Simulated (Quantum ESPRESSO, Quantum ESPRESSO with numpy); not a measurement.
# LaScSe3 (invented, perovskite type): deformation potentials from strained cells

Aim: how do the band edges of LaScSe3 (invented, perovskite type) move and split under small strains? The cell was relaxed beforehand at this level; its volume lies 17.2 % under that of the starting entry.

Calculated with Quantum ESPRESSO 7.5; DFT PBE, scalar-relativistic, plane waves, GBRV ultrasoft pseudopotentials.

Most raw output is cut from this account.

**1. Set-up**

It takes space group Pm-3m (No. 221, cubic). The conventional cell has a = 5.117 Å, b = 5.117 Å, c = 5.117 Å, α = 90.00°, β = 90.00°, γ = 90.00°. Nearest to La lie 12 Se at 3.62 Å. Sc has 6 Se at 2.56 Å nearest. Nearest to Se lie 2 Sc at 2.56 Å and 4 La at 3.62 Å. Farther neighbours and most contacts between anions are not listed.

**2. Ground state**

The self-consistent density of the unstrained cell, on which its band runs build.

File scf.in:

```
 &control
    calculation='scf',
    prefix='x',
    outdir='./tmp',
    pseudo_dir='./pseudo',
    tprnfor=.true.,
    tstress=.true.,
 /
 &system
    ibrav=0,
    nat=5,
    ntyp=3,
    ecutwfc=40.0,
    ecutrho=240.0,
    occupations='fixed',
    nbnd=22,
 /
 &electrons
    conv_thr=1.0d-12,
    mixing_beta=0.7,
    electron_maxstep=100,
 /
ATOMIC_SPECIES
 La    138.9055  La.upf
 Sc     44.9559  Sc.upf
 Se     78.9710  Se.upf
CELL_PARAMETERS angstrom
     5.116655053    0.000000000    0.000000000
     0.000000000    5.116655053    0.000000000
     0.000000000    0.000000000    5.116655053
ATOMIC_POSITIONS crystal
 La     0.000000000   0.000000000   0.000000000
 Sc     0.500000000   0.500000000   0.500000000
 Se     0.500000000   0.500000000   0.000000000
 Se     0.500000000   0.000000000   0.500000000
 Se     0.000000000   0.500000000   0.500000000
K_POINTS automatic
 6 6 6 0 0 0
```

The run is started by

```console
$ OMP_NUM_THREADS=1 mpirun -n 4 pw.x -nk 4 -in scf.in > scf.out
```

It took 49 s on 4 MPI ranks of Intel Xeon Platinum 8488C (Sapphire Rapids), shared host; peak memory 0.23 GiB.

Numbers from this step:

```
free energy                  : -4466.1831 eV
energy per atom              : -893.2366 eV
volume per atom              : 26.79 Å³
pressure                     : -0.038 GPa
gap on the ground-state mesh : 0.7273 eV
```

At this level the gap is 0.73 eV on the k-mesh of the self-consistent run, which can miss the band edges.

**3. Curvature at the band edges**

Central differences along 13 directions give the curvature at each extremum. Two step lengths are used, which the caption names.

File bands.in:

```
 &control
  verbosity = 'high'
    calculation='bands',
    prefix='x',
    outdir='./tmp',
    pseudo_dir='./pseudo',
 /
 &system
  nbnd = 31
    ibrav=0,
    nat=5,
    ntyp=3,
    ecutwfc=40.0,
    ecutrho=240.0,
    occupations='fixed',
 /
 &electrons
  diago_full_acc = .true.
  diago_thr_init = 1.0d-9
    conv_thr=1.0d-12,
    mixing_beta=0.7,
    electron_maxstep=100,
 /
ATOMIC_SPECIES
 La    138.9055  La.upf
 Sc     44.9559  Sc.upf
 Se     78.9710  Se.upf
CELL_PARAMETERS angstrom
     5.116655053    0.000000000    0.000000000
     0.000000000    5.116655053    0.000000000
     0.000000000    0.000000000    5.116655053
ATOMIC_POSITIONS crystal
 La     0.000000000   0.000000000   0.000000000
 Sc     0.500000000   0.500000000   0.500000000
 Se     0.500000000   0.500000000   0.000000000
 Se     0.500000000   0.000000000   0.500000000
 Se     0.000000000   0.500000000   0.500000000
K_POINTS crystal
 159
   0.000000000  0.000000000  0.000000000 1
   0.006514728  0.000000000  0.000000000 1
   0.000000000  0.006514728  0.000000000 1
   0.000000000  0.000000000  0.006514728 1
   0.004606608  0.004606608  0.000000000 1
   0.004606608 -0.004606608  0.000000000 1
   0.004606608  0.000000000  0.004606608 1
   0.004606608  0.000000000 -0.004606608 1
      [... 151 more points cut here ...]
```

The run is started by

```console
$ OMP_NUM_THREADS=1 mpirun -n 4 pw.x -nk 4 -in bands.in > bands.out
```

It took 84 s on 4 MPI ranks; peak memory 0.19 GiB; 5.6 min of CPU time.

This step gave:

```
gap                             : 0.7274 eV
least direct gap at the extrema : 0.8561 eV
```

Principal masses from central differences at 0.008 and 0.03 1/Å; none where several bands meet, where no mass tensor could be fitted or where the gap at the point is too small for a parabola; 0.04 and 0.08 1/Å away from Γ, extrapolated to zero step, since the plane-wave count jumps with k. Band extrema:

| band | point | k1 | k2 | k3 | valleys in the zone | degeneracy | E - E_VBM (eV) | direct gap there (eV) | m1 (m_e) | m2 (m_e) | m3 (m_e) | DOS mass of one valley (m_e) | conductivity mass (m_e) | non-parabolicity (1/eV) |
| --- | --- | --- | --- | --- | --- | --- | --- | --- | --- | --- | --- | --- | --- | --- |
| conduction | Γ | 0 | 0 | 0 | 1 | 3 | 0.7274 | 0.8561 | - | - | - | - | - | - |
| valence | R | 0.5 | 0.5 | 0.5 | 1 | 3 | 0 | 1.044 | - | - | - | - | - | - |
| valence | Γ | 0 | 0 | 0 | 1 | 3 | -0.1287 | 0.8561 | - | - | - | - | - | - |

The refined gap is 0.727 eV, within a few meV of the value on the ground-state mesh. The valence top is threefold here, which spin–orbit coupling would split.

**4. Ground state of the strained cell: uniform, +1 %**

Uniform scaling of the cell gives the volume potentials and the stiffness against it.

The cell differs from the one that the last finished run ended in (a 5.117 → 5.168 Å, b 5.117 → 5.168 Å, c 5.117 → 5.168 Å).

Edit scf.in of step 2 so:

```diff
@@ -18,3 +18,3 @@
  &electrons
-    conv_thr=1.0d-12,
+    conv_thr=1.0d-10,
     mixing_beta=0.7,
@@ -27,5 +27,5 @@
 CELL_PARAMETERS angstrom
-     5.116655053    0.000000000    0.000000000
-     0.000000000    5.116655053    0.000000000
-     0.000000000    0.000000000    5.116655053
+     5.167821604    0.000000000    0.000000000
+     0.000000000    5.167821604    0.000000000
+     0.000000000    0.000000000    5.167821604
 ATOMIC_POSITIONS crystal
@@ -37,2 +37,2 @@
 K_POINTS automatic
- 6 6 6 0 0 0
+ 4 4 4 0 0 0
```

The run is started by

```console
$ OMP_NUM_THREADS=1 mpirun -n 4 pw.x -nk 4 -in scf.in > scf.out
```

Run time: 31 s. Hardware: 4 MPI ranks; peak memory 0.22 GiB; 2.1 min of CPU time.

A gap read on the k-mesh alone can miss the band edges.

**5. Strained cell: uniform, +1 %**

The levels at the band extrema in this cell.

File bands.in:

```
 &control
  verbosity = 'high'
    calculation='bands',
    prefix='x',
    outdir='./tmp',
    pseudo_dir='./pseudo',
 /
 &system
  nbnd = 29
    ibrav=0,
    nat=5,
    ntyp=3,
    ecutwfc=40.0,
    ecutrho=240.0,
    occupations='fixed',
 /
 &electrons
  diago_full_acc = .true.
  diago_thr_init = 1.0d-9
    conv_thr=1.0d-10,
    mixing_beta=0.7,
    electron_maxstep=100,
 /
ATOMIC_SPECIES
 La    138.9055  La.upf
 Sc     44.9559  Sc.upf
 Se     78.9710  Se.upf
CELL_PARAMETERS angstrom
     5.167821604    0.000000000    0.000000000
     0.000000000    5.167821604    0.000000000
     0.000000000    0.000000000    5.167821604
ATOMIC_POSITIONS crystal
 La     0.000000000   0.000000000   0.000000000
 Sc     0.500000000   0.500000000   0.500000000
 Se     0.500000000   0.500000000   0.000000000
 Se     0.500000000   0.000000000   0.500000000
 Se     0.000000000   0.500000000   0.500000000
K_POINTS crystal
 2
   0.000000000  0.000000000  0.000000000 1
   0.500000000  0.500000000  0.500000000 1
```

The run is started by

```console
$ OMP_NUM_THREADS=1 mpirun -n 4 pw.x -nk 4 -in bands.in > bands.out
```

Elapsed: 4.1 s, on 4 MPI ranks; peak memory 0.19 GiB.

From the highest filled level of the list; bands 1 to 20 are filled. Levels at the listed points:

| k1 | k2 | k3 | band 18 (eV) | band 19 (eV) | band 20 (eV) | band 21 (eV) | band 22 (eV) | band 23 (eV) |
| --- | --- | --- | --- | --- | --- | --- | --- | --- |
| 0 | 0 | 0 | -0.1529 | -0.1529 | -0.1529 | 0.765 | 0.765 | 0.765 |
| 0.5 | 0.5 | 0.5 | 0 | 0 | 0 | 0.9864 | 0.9864 | 0.9864 |

**6. Ground state of the strained cell: uniform, -1 %**

The opposite sign, so that central differences cancel the even orders.

The cell differs from the one that the last finished run ended in (a 5.168 → 5.065 Å, b 5.168 → 5.065 Å, c 5.168 → 5.065 Å).

Edit scf.in of step 4 so:

```diff
@@ -27,5 +27,5 @@
 CELL_PARAMETERS angstrom
-     5.167821604    0.000000000    0.000000000
-     0.000000000    5.167821604    0.000000000
-     0.000000000    0.000000000    5.167821604
+     5.065488502    0.000000000    0.000000000
+     0.000000000    5.065488502    0.000000000
+     0.000000000    0.000000000    5.065488502
 ATOMIC_POSITIONS crystal
```

The run is started by

```console
$ OMP_NUM_THREADS=1 mpirun -n 4 pw.x -nk 4 -in scf.in > scf.out
```

Run time: 48 s. Hardware: 4 MPI ranks; peak memory 0.22 GiB; 3.2 min of CPU time.

The run ends at a pressure of 2.04 GPa.

**7. Strained cell: uniform, -1 %**

Edit bands.in of step 5 so:

```diff
@@ -28,5 +28,5 @@
 CELL_PARAMETERS angstrom
-     5.167821604    0.000000000    0.000000000
-     0.000000000    5.167821604    0.000000000
-     0.000000000    0.000000000    5.167821604
+     5.065488502    0.000000000    0.000000000
+     0.000000000    5.065488502    0.000000000
+     0.000000000    0.000000000    5.065488502
 ATOMIC_POSITIONS crystal
```

The run is started by

```console
$ OMP_NUM_THREADS=1 mpirun -n 4 pw.x -nk 4 -in bands.in > bands.out
```

It took 4.2 s on 4 MPI ranks; peak memory 0.18 GiB; 16 s of CPU time.

From the highest filled level of the list; bands 1 to 20 are filled. Levels at the listed points:

| k1 | k2 | k3 | band 18 (eV) | band 19 (eV) | band 20 (eV) | band 21 (eV) | band 22 (eV) | band 23 (eV) |
| --- | --- | --- | --- | --- | --- | --- | --- | --- |
| 0 | 0 | 0 | -0.1039 | -0.1039 | -0.1039 | 0.6669 | 0.6669 | 0.6669 |
| 0.5 | 0.5 | 0.5 | 0 | 0 | 0 | 1.109 | 1.109 | 1.109 |

**8. Ground state of the strained cell: along z, +1 %**

A stretch along z lowers the symmetry: it can split degenerate edges and shift valleys on the z axis against those on x and y.

The cell differs from the one that the last finished run ended in (a 5.065 → 5.117 Å, b 5.065 → 5.117 Å, c 5.065 → 5.168 Å).

Edit scf.in of step 6 so:

```diff
@@ -27,5 +27,5 @@
 CELL_PARAMETERS angstrom
-     5.065488502    0.000000000    0.000000000
-     0.000000000    5.065488502    0.000000000
-     0.000000000    0.000000000    5.065488502
+     5.116655053    0.000000000    0.000000000
+     0.000000000    5.116655053    0.000000000
+     0.000000000    0.000000000    5.167821604
 ATOMIC_POSITIONS crystal
```

The run is started by

```console
$ OMP_NUM_THREADS=1 mpirun -n 4 pw.x -nk 4 -in scf.in > scf.out
```

It took 45 s on 4 MPI ranks; peak memory 0.23 GiB; 3 min of CPU time.

The run ends at a pressure of -0.58 GPa.

**9. Strained cell: along z, +1 %**

Edit bands.in of step 7 so:

```diff
@@ -28,5 +28,5 @@
 CELL_PARAMETERS angstrom
-     5.065488502    0.000000000    0.000000000
-     0.000000000    5.065488502    0.000000000
-     0.000000000    0.000000000    5.065488502
+     5.116655053    0.000000000    0.000000000
+     0.000000000    5.116655053    0.000000000
+     0.000000000    0.000000000    5.167821604
 ATOMIC_POSITIONS crystal
```

The run is started by

```console
$ OMP_NUM_THREADS=1 mpirun -n 4 pw.x -nk 4 -in bands.in > bands.out
```

It took 4.4 s on 4 MPI ranks; peak memory 0.19 GiB.

From the highest filled level of the list; bands 1 to 20 are filled. Levels at the listed points:

| k1 | k2 | k3 | band 18 (eV) | band 19 (eV) | band 20 (eV) | band 21 (eV) | band 22 (eV) | band 23 (eV) |
| --- | --- | --- | --- | --- | --- | --- | --- | --- |
| 0 | 0 | 0 | -0.1905 | -0.1773 | -0.1773 | 0.6848 | 0.6848 | 0.703 |
| 0.5 | 0.5 | 0.5 | -0.0679 | -0.0679 | 0 | 0.9802 | 0.9802 | 0.9849 |

**10. Ground state of the strained cell: along z, -1 %**

The same strain reversed: the difference of the two runs gives the linear term.

The cell differs from the one that the last finished run ended in (c 5.168 → 5.065 Å).

Edit scf.in of step 8 so:

```diff
@@ -29,3 +29,3 @@
      0.000000000    5.116655053    0.000000000
-     0.000000000    0.000000000    5.167821604
+     0.000000000    0.000000000    5.065488502
 ATOMIC_POSITIONS crystal
```

The run is started by

```console
$ OMP_NUM_THREADS=1 mpirun -n 4 pw.x -nk 4 -in scf.in > scf.out
```

Wall time 41 s (4 MPI ranks); peak memory 0.22 GiB; 2.7 min of CPU time.

The run ends at a pressure of 0.68 GPa.

**11. Strained cell: along z, -1 %**

Edit bands.in of step 9 so:

```diff
@@ -30,3 +30,3 @@
      0.000000000    5.116655053    0.000000000
-     0.000000000    0.000000000    5.167821604
+     0.000000000    0.000000000    5.065488502
 ATOMIC_POSITIONS crystal
```

The run is started by

```console
$ OMP_NUM_THREADS=1 mpirun -n 4 pw.x -nk 4 -in bands.in > bands.out
```

The job ended after 4.2 s (4 MPI ranks; peak memory 0.19 GiB; 16 s of CPU time).

From the highest filled level of the list; bands 1 to 20 are filled. Levels at the listed points:

| k1 | k2 | k3 | band 18 (eV) | band 19 (eV) | band 20 (eV) | band 21 (eV) | band 22 (eV) | band 23 (eV) |
| --- | --- | --- | --- | --- | --- | --- | --- | --- |
| 0 | 0 | 0 | -0.1471 | -0.1471 | -0.1336 | 0.6679 | 0.6876 | 0.6876 |
| 0.5 | 0.5 | 0.5 | -0.0674 | 0 | 0 | 1.042 | 1.048 | 1.048 |

**12. Ground state of the strained cell: shear along [111], +1 %**

A shear along [111] gives the trigonal potential and C44.

The cell differs from the one that the last finished run ended in (c 5.065 → 5.117 Å, α 90.0 → 88.8°, β 90.0 → 88.8°, γ 90.0 → 88.8°).

Edit scf.in of step 10 so:

```diff
@@ -27,5 +27,5 @@
 CELL_PARAMETERS angstrom
-     5.116655053    0.000000000    0.000000000
-     0.000000000    5.116655053    0.000000000
-     0.000000000    0.000000000    5.065488502
+     5.116655053    0.051166551    0.051166551
+     0.051166551    5.116655053    0.051166551
+     0.051166551    0.051166551    5.116655053
 ATOMIC_POSITIONS crystal
```

The run is started by

```console
$ OMP_NUM_THREADS=1 mpirun -n 4 pw.x -nk 4 -in scf.in > scf.out
```

Elapsed: 44 s, on 4 MPI ranks; peak memory 0.23 GiB.

The run ends at a pressure of 0.05 GPa.

**13. Strained cell: shear along [111], +1 %**

Edit bands.in of step 11 so:

```diff
@@ -28,5 +28,5 @@
 CELL_PARAMETERS angstrom
-     5.116655053    0.000000000    0.000000000
-     0.000000000    5.116655053    0.000000000
-     0.000000000    0.000000000    5.065488502
+     5.116655053    0.051166551    0.051166551
+     0.051166551    5.116655053    0.051166551
+     0.051166551    0.051166551    5.116655053
 ATOMIC_POSITIONS crystal
```

The run is started by

```console
$ OMP_NUM_THREADS=1 mpirun -n 4 pw.x -nk 4 -in bands.in > bands.out
```

It took 4.2 s on 4 MPI ranks; peak memory 0.19 GiB; 16 s of CPU time.

From the highest filled level of the list; bands 1 to 20 are filled. Levels at the listed points:

| k1 | k2 | k3 | band 18 (eV) | band 19 (eV) | band 20 (eV) | band 21 (eV) | band 22 (eV) | band 23 (eV) |
| --- | --- | --- | --- | --- | --- | --- | --- | --- |
| 0 | 0 | 0 | -0.2951 | -0.086 | -0.086 | 0.6207 | 0.6207 | 0.7651 |
| 0.5 | 0.5 | 0.5 | -0.0793 | 0 | 0 | 1.018 | 1.018 | 1.027 |

**14. Ground state of the strained cell: shear along [111], -1 %**

The cell differs from the one that the last finished run ended in (α 88.8 → 91.1°, β 88.8 → 91.1°, γ 88.8 → 91.1°).

Edit scf.in of step 12 so:

```diff
@@ -27,5 +27,5 @@
 CELL_PARAMETERS angstrom
-     5.116655053    0.051166551    0.051166551
-     0.051166551    5.116655053    0.051166551
-     0.051166551    0.051166551    5.116655053
+     5.116655053   -0.051166551   -0.051166551
+    -0.051166551    5.116655053   -0.051166551
+    -0.051166551   -0.051166551    5.116655053
 ATOMIC_POSITIONS crystal
```

The run is started by

```console
$ OMP_NUM_THREADS=1 mpirun -n 4 pw.x -nk 4 -in scf.in > scf.out
```

Wall time 39 s (4 MPI ranks); peak memory 0.22 GiB; 2.6 min of CPU time.

The run ends at a pressure of 0.05 GPa.

**15. Strained cell: shear along [111], -1 %**

Edit bands.in of step 13 so:

```diff
@@ -28,5 +28,5 @@
 CELL_PARAMETERS angstrom
-     5.116655053    0.051166551    0.051166551
-     0.051166551    5.116655053    0.051166551
-     0.051166551    0.051166551    5.116655053
+     5.116655053   -0.051166551   -0.051166551
+    -0.051166551    5.116655053   -0.051166551
+    -0.051166551   -0.051166551    5.116655053
 ATOMIC_POSITIONS crystal
```

The run is started by

```console
$ OMP_NUM_THREADS=1 mpirun -n 4 pw.x -nk 4 -in bands.in > bands.out
```

Elapsed: 4.2 s, on 4 MPI ranks; peak memory 0.19 GiB.

From the highest filled level of the list; bands 1 to 20 are filled. Levels at the listed points:

| k1 | k2 | k3 | band 18 (eV) | band 19 (eV) | band 20 (eV) | band 21 (eV) | band 22 (eV) | band 23 (eV) |
| --- | --- | --- | --- | --- | --- | --- | --- | --- |
| 0 | 0 | 0 | -0.2383 | -0.2383 | -0.059 | 0.5808 | 0.6576 | 0.6576 |
| 0.5 | 0.5 | 0.5 | -0.0754 | -0.0754 | 0 | 0.9908 | 1.001 | 1.001 |

**16. Deformation potentials**

Levels of different cells share no zero. Differences between bands need none; single edges are taken against the potential at the nuclei and a deep semicore band.

This step: DFT PBE, scalar-relativistic, plane waves, GBRV ultrasoft pseudopotentials (Quantum ESPRESSO with numpy post-processing).

This step gave:

```
bulk modulus                            : 62.8 GPa
conduction volume potential             : 4.951 eV, from the deepest semicore band
valence volume potential                : 3.315 eV, from the deepest semicore band
C11                                     : 127.6 GPa
C12                                     : 30.2 GPa
C44                                     : 17.8 GPa
effective acoustic potentials           : 4.95 eV, electrons, as the scattering model takes them: the volume part, with a shear part where a uniaxial potential or b and d were obtained; below cubic symmetry the r.m.s. over the strain directions that were run, each counted once
volume deformation potential of the gap : 1.636 eV, dE_gap/dlnV
pressure coefficient of the gap         : -26 meV/GPa
```

Central differences at +-0.01; hydro per unit volume strain; trig: xy = yz = xz; mean over a degenerate set; potential at the nuclei: smooth potential under a Gaussian of 0.2 Å, mean over atoms; neither reference gives absolute potentials. Deformation, by row:

| strain | band | point | kx (Å⁻¹) | ky (Å⁻¹) | kz (Å⁻¹) | dE/d(strain), from the electrostatic potential at the nuclei (eV) | the same from the deepest semicore band (eV) | lowest branch less the mean (eV) | highest branch less the mean (eV) |
| --- | --- | --- | --- | --- | --- | --- | --- | --- | --- |
| hydro | conduction | Γ | 0 | 0 | 0 | 2.589 | 4.951 | 0 | 0 |
| hydro | valence | R | -0.614 | -0.614 | -0.614 | 0.953 | 3.315 | 0 | 0 |
| zz | conduction | Γ | 0 | 0 | 0 | 2.587 | 4.952 | -0.631 | 1.262 |
| zz | valence | R | -0.614 | -0.614 | -0.614 | 0.955 | 3.32 | -2.256 | 4.511 |
| trig | conduction | Γ | 0 | 0 | 0 | 0.645 | 0.642 | -3.689 | 7.378 |
| trig | valence | R | -0.614 | -0.614 | -0.614 | -0.004 | -0.007 | -5.159 | 2.579 |

One per cent more volume, by uniform scaling, moves the gap of 0.73 eV by +16 meV.

**17. Outcome**

```
bulk modulus                            : 62.8 GPa
conduction volume potential             : 4.951 eV, from the deepest semicore band
valence volume potential                : 3.315 eV, from the deepest semicore band
C11                                     : 127.6 GPa
C12                                     : 30.2 GPa
C44                                     : 17.8 GPa
effective acoustic potentials           : 4.95 eV, electrons, as the scattering model takes them: the volume part, with a shear part where a uniaxial potential or b and d were obtained; below cubic symmetry the r.m.s. over the strain directions that were run, each counted once
volume deformation potential of the gap : 1.636 eV, dE_gap/dlnV
pressure coefficient of the gap         : -26 meV/GPa
```

**Reading.** The gap changes by 1.64 eV per unit of uniform volume strain, and by -26 meV per GPa of hydrostatic pressure. Uniform shrinking of the cell narrows the gap. Differences between bands need no reference. Shifts of a single edge depend on the reference, and neither one used here is absolute. Spin–orbit coupling is left out, which can shift and split bands of the heavier elements. The structure was built on a prototype and is not known to exist; its stability against other structures was not tested. A zone-centre mode is imaginary: this structure is unstable and would distort.

[Launcher and loader lines and one remark on files are left out of these logs.]

[Logs are printed without paths, hosts, clocks, repeated set-up lines and the standing remarks that a program may print on its own settings, such as how far it seeks lower states.]

[Hosts, paths, dates, database ids (printed as entryN), source tags and the programs' standing remarks are cut or masked in the printed files.]
